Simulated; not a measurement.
# BeS (honeycomb bilayer): the gap up the ladder of methods

What gap does each level of theory give for BeS (honeycomb bilayer), and in what time?

Calculated with an electronic-structure code; density functionals, hybrids and G0W0, plane waves, PAW.

Most raw output is cut from this account.

## 1. The structure

The cell holds 4 atoms: 2 Be and 2 S. Cell: a = 3.425 Å, b = 3.425 Å, c = 30.200 Å, α = 90.0°, β = 90.0°, γ = 120.0°. Regions: layer 1 (BeS-hc), 2 atoms (1 Be and 1 S); layer 2 (BeS-hc), 2 atoms (1 Be and 1 S). Vacuum lies along c.

The structure was relaxed with PBEsol-D3(BJ). The runs that relaxed it are not among those shown. The default PAW set here is soft_2. Its files were made with PBE. The Coulomb interaction is cut off across the vacuum.

## 2. PBEsol on the 6×6×1 mesh

Levels along a band path and on the mesh show where this functional puts the band edges.

This step: DFT, PBEsol, plane waves, PAW.

Input file input.yaml:

```yaml
crystal:
  lattice:
    - [3.4246351979, 0.0, 0.0]
    - [-1.712317599, 2.9658210801, 0.0]
    - [0.0, 0.0, 30.2]
  atoms:
    - { symbol: Be, position: [0.3333333333, 0.6666666667, 0.4425510562] }
    - { symbol: S, position: [0.6666666667, 0.3333333333, 0.4420772014] }
    - { symbol: Be, position: [0.3333333333, 0.6666666667, 0.5574489438] }
    - { symbol: S, position: [0.0, 0.0, 0.5579227986] }
  periodic: [true, true, false]
kpoints:
  mp_grid: { grid: [6, 6, 1] }
  band_path:
    path:
      - [0, 0, 0]
      - [0.5, 0, 0]
      - [0.3333333333333, 0.3333333333333, 0]
      - [0, 0, 0]
    npoints: 10
hamiltonian:
  xc: pbesol
scf:
  occupations: { method: fermi_dirac, width: 0.02 }
  n_extra_bands: 5
output:
  eigenvalues: true
  write_density: true
  write_potential: true
  elf: true
  volumetric_format: npy
```

Launch:

```bash
$ dft run input.yaml --threads 4 --pin off --max-ram 17510MiB --backend cpu --events-out ev --progress --plain --runs-dir out
```

Elapsed: 1.7 s, on 4 threads of Arm Neoverse V1, shared host; peak memory 0.48 GiB; 6 s of CPU time.

This step gave:

| Item | Value |
| --- | --- |
| filled bands | 8 |
| gap | 3.624 eV |
| valence top at | k = (0.300, 0.300, 0.000) |
| conduction bottom at | K |
| least direct gap | 3.668 eV |
| cell height | 30.20 Å |
| thickness between outer atoms | 3.499 Å |
| ionisation potential (top face) | 6.480 eV |
| electron affinity (top face) | 2.856 eV |

Over mesh and path the gap is 3.624 eV, from k = (0.300, 0.300, 0.000) to k = (0.333, 0.333, 0.000). The least direct gap found is 3.668 eV, at k = (0.350, 0.300, 0.000). On the 6×6×1 mesh alone the same run gives 3.681 eV, so that mesh misses an edge of PBEsol: 3.681 − 3.624 = +0.057 eV. The program's warnings for this run: xc potential rough in thin density.

## 3. PBEsol+SOC on the 6×6×1 mesh

This run has two-component orbitals with spin-orbit coupling.

This step: DFT, PBEsol with spin-orbit coupling, plane waves, PAW.

input.yaml, the sections that differ from step 2:

```yaml
kpoints:
  mp_grid: { grid: [6, 6, 1] }
  band_path:
    path:
      - [0.0, 0.0, 0.0]
      - [0.5, 0.0, 0.0]
      - [0.3333333333, 0.3333333333, 0.0]
      - [0.3, 0.3, 0.0]
      - [0.35, 0.3, 0.0]
    npoints: 1
scf:
  occupations: { method: fixed }
  n_extra_bands: 10
magnetization:
  noncollinear: true
  spin_orbit: true
# crystal, hamiltonian, output: as in step 2
```

Run time: 9 s. Hardware: 4 threads; peak memory 1 GiB.

This step gave:

```
gap                             : 3.624 eV
valence top at                  : k = (0.300, 0.300, 0.000)
conduction bottom at            : K
least direct gap                : 3.668 eV
cell height                     : 30.20 Å
thickness between outer atoms   : 3.499 Å
ionisation potential (top face) : 6.480 eV
electron affinity (top face)    : 2.856 eV
```

Over mesh and listed points the gap is 3.624 eV, from k = (0.300, 0.300, 0.000) to k = (0.333, 0.333, 0.000). The least direct gap found is 3.668 eV, at k = (0.350, 0.300, 0.000). On the 6×6×1 mesh alone the same run gives 3.681 eV, so that mesh misses an edge of PBEsol+SOC: 3.681 − 3.624 = +0.057 eV. PBEsol+SOC against PBEsol: 3.624 − 3.624 = +0.000 eV, with the same mesh, set of files (read in its fully relativistic form for the spin-orbit run) and cutoff, and both edges at the same k points. The spin-orbit run sees mesh and listed points alone, so its gap is an upper bound: the coupling can move an edge off these points, and the change over the zone, its sign included where it is small, is not known. The program's warnings for this run: xc potential rough in thin density.

## 4. HSE06 on the 6×6×1 mesh

HSE06 mixes in a quarter of exact exchange at short range.

This step: DFT, HSE06, plane waves, PAW.

input.yaml: that of step 3 with these lines changed.

```diff
@@ -22,14 +22,7 @@
 hamiltonian:
-  xc: pbesol
+  xc: hse06
 scf:
   occupations: { method: fixed }
-  n_extra_bands: 10
-magnetization:
-  noncollinear: true
-  spin_orbit: true
+  n_extra_bands: 5
 output:
   eigenvalues: true
-  write_density: true
-  write_potential: true
-  elf: true
-  volumetric_format: npy
```

The job ended after 50 s (4 threads; peak memory 1.4 GiB).

This step gave:

```yaml
gap: 4.824 eV
valence_top_at: k = (0.300, 0.300, 0.000)
conduction_bottom_at: K
least_direct_gap: 4.866 eV
ionisation_potential_top_face: 7.139 eV
electron_affinity_top_face: 2.315 eV
exact_exchange_fraction: 0.25
```

Over mesh and listed points the gap is 4.824 eV, from k = (0.300, 0.300, 0.000) to k = (0.333, 0.333, 0.000). The least direct gap found is 4.866 eV, at k = (0.350, 0.300, 0.000). On the 6×6×1 mesh alone the same run gives 4.884 eV, so that mesh misses an edge of HSE06: 4.884 − 4.824 = +0.060 eV. HSE06 against PBEsol: 4.824 − 3.624 = +1.200 eV, with the same mesh, files and cutoff, and both edges at the same k points.

## 5. G0W0@PBEsol, 6×6×1 mesh, 452 empty bands, screening to 75 eV

G0W0 replaces the xc potential by a self-energy built once from the orbitals of the start. Levels are corrected in the window of bands that the input names, at points of the mesh.

This step: G0W0 on PBEsol, plane waves, PAW.

input.yaml: that of step 4 with these lines changed.

```diff
@@ -13,16 +13,12 @@
   mp_grid: { grid: [6, 6, 1] }
-  band_path:
-    path:
-      - [0.0, 0.0, 0.0]
-      - [0.5, 0.0, 0.0]
-      - [0.3333333333, 0.3333333333, 0.0]
-      - [0.3, 0.3, 0.0]
-      - [0.35, 0.3, 0.0]
-    npoints: 1
 hamiltonian:
-  xc: hse06
+  xc: pbesol
 scf:
   occupations: { method: fixed }
-  n_extra_bands: 5
-output:
-  eigenvalues: true
+  convergence: { dr2_threshold: 1.0e-10 }
+gw:
+  n_empty_bands: 452
+  ecut_chi: 75.0
+  qp_bands: [v2, c2]
+  qp_kpoints: band_edges
+  screening: { model: contour_deformation }
```

Run time: 94 s. Hardware: 4 threads; peak memory 2.5 GiB; 6.1 min of CPU time.

Numbers from this step:

```yaml
bands_summed: 460
plane_waves_in_the_screening_matrix: 481
g0w0_gap_over_the_corrected_points: 5.806 eV
k_of_the_valence_top: 0.3333, 0.3333, 0
k_of_the_conduction_bottom: 0.3333, 0.3333, 0
starting_gap_on_the_mesh: 3.681 eV
z_at_the_valence_top: 0.7694
z_at_the_conduction_bottom: 0.8057
least_direct_g0w0_gap_over_the_corrected_points: 5.806 eV
```

Over 6 of 7 irreducible mesh points the G0W0 gap is 5.806 eV, direct, at k = (0.333, 0.333, 0.000). The PBEsol gap of this run on the mesh is 3.681 eV. The two states that bound the G0W0 gap lie that far apart at the start, so the correction of the gap is 5.806 − 3.681 = +2.125 eV.

## 6. The ladder

Each gap is the least one over the points named; times are wall times on shared hosts, not benchmarks. A G0W0 time includes the run's own self-consistent start. Runs with listed points see these and the mesh alone, so an edge that moves elsewhere is missed. Rows marked * are further runs, not shown as steps, whose inputs differ from the G0W0 step on the same start in the columns given; solver thresholds can differ too.

```tsv
level	mesh	files, cutoff	bands summed, screening	points	gap (eV)	valence top	conduction bottom	least direct gap (eV)	time
PBEsol	6×6×1	soft_2 PAW, 420 eV	-	mesh and path	3.624	(0.300, 0.300, 0.000)	(0.333, 0.333, 0.000)	3.668	1.7 s
PBEsol+SOC	6×6×1	soft_2 PAW, 420 eV	-	mesh and listed points	3.624	(0.300, 0.300, 0.000)	(0.333, 0.333, 0.000)	3.668	9 s
HSE06	6×6×1	soft_2 PAW, 420 eV	-	mesh and listed points	4.824	(0.300, 0.300, 0.000)	(0.333, 0.333, 0.000)	4.866	50 s
G0W0@PBEsol*	6×6×1	soft_2 PAW, 420 eV	190, 41 eV	6 of 7 irreducible mesh points	5.705	(0.333, 0.333, 0.000)	(0.333, 0.333, 0.000)	5.705	22 s
G0W0@PBEsol	6×6×1	soft_2 PAW, 420 eV	460, 75 eV	6 of 7 irreducible mesh points	5.806	(0.333, 0.333, 0.000)	(0.333, 0.333, 0.000)	5.806	94 s
```

## 7. Summary of results

- PBEsol, over mesh and path: 3.624 eV
- PBEsol+SOC, over mesh and listed points: 3.624 eV
- HSE06, over mesh and listed points: 4.824 eV
- G0W0@PBEsol (460 bands, 6×6×1), over 6 of 7 irreducible mesh points: 5.806 eV
- known limits: finite bands, screening cutoff and k mesh; no spin-orbit coupling in G0W0

What this shows: The rows run from 3.624 eV (PBEsol+SOC) to 5.806 eV (G0W0@PBEsol (460 bands, 6×6×1)). They differ in bands and screening cutoff of G0W0 and the points over which the gap was sought as well as in level, so only pairs that share these are like for like. PBEsol+SOC against PBEsol: 3.624 − 3.624 = +0.000 eV, with the same mesh, set of files (read in its fully relativistic form for the spin-orbit run) and cutoff, and both edges at the same k points. The spin-orbit run sees mesh and listed points alone, so its gap is an upper bound: the coupling can move an edge off these points, and the change over the zone, its sign included where it is small, is not known. HSE06 against PBEsol: 4.824 − 3.624 = +1.200 eV, with the same mesh, files and cutoff, and both edges at the same k points. G0W0@PBEsol (460 bands, 6×6×1) moves the gap of its own start on the mesh by 5.806 − 3.681 = +2.125 eV, between the same two levels. Over mesh and path, PBEsol puts the valence top at k = (0.300, 0.300, 0.000), where no G0W0 correction was computed. The G0W0 gap over the whole zone is therefore not known from this run; at its settings it can only be equal to or under the 5.806 eV found, and no correction is carried over from another point. For the start itself the gap is 3.624 eV over mesh and path and 3.681 eV on the mesh of the G0W0 run. What spin-orbit coupling does to the G0W0 levels was not computed, so no sum with the G0W0 gap is formed. For G0W0@PBEsol: from 190 bands and 41 eV to 460 bands and 75 eV the gap moves by 5.806 − 5.705 = +0.101 eV; bands and screening cutoff rise together, so their parts are not told apart. Two runs can't test a law of convergence, so the limit is not known. The G0W0 runs are scalar-relativistic. No pair of G0W0 runs that differ in the mesh alone is shown (6×6×1 is a supercell whose nearest images lie 21 Å apart), so the error from the mesh is not known here. G0W0 is shown with one set of atomic data (soft_2 PAW), so the error from the files is not known here.

[Paths, hosts, dates, memory and timing lines, banners, echoed tables and standing remarks are left out of the program output.]

[Logs are printed without paths, hosts, clocks, repeated set-up lines and the standing remarks that a program may print on its own settings, such as how far it seeks lower states.]

[Runs of the session that timed out or met a known fault of the program may be left out.]

[Cells called generated may have been cut or substituted from an entry of the Crystallography Open Database or the Materials Project.]

[Hosts, paths, dates, database ids (printed as entryN), source tags and the programs' standing remarks are cut or masked in the printed files.]
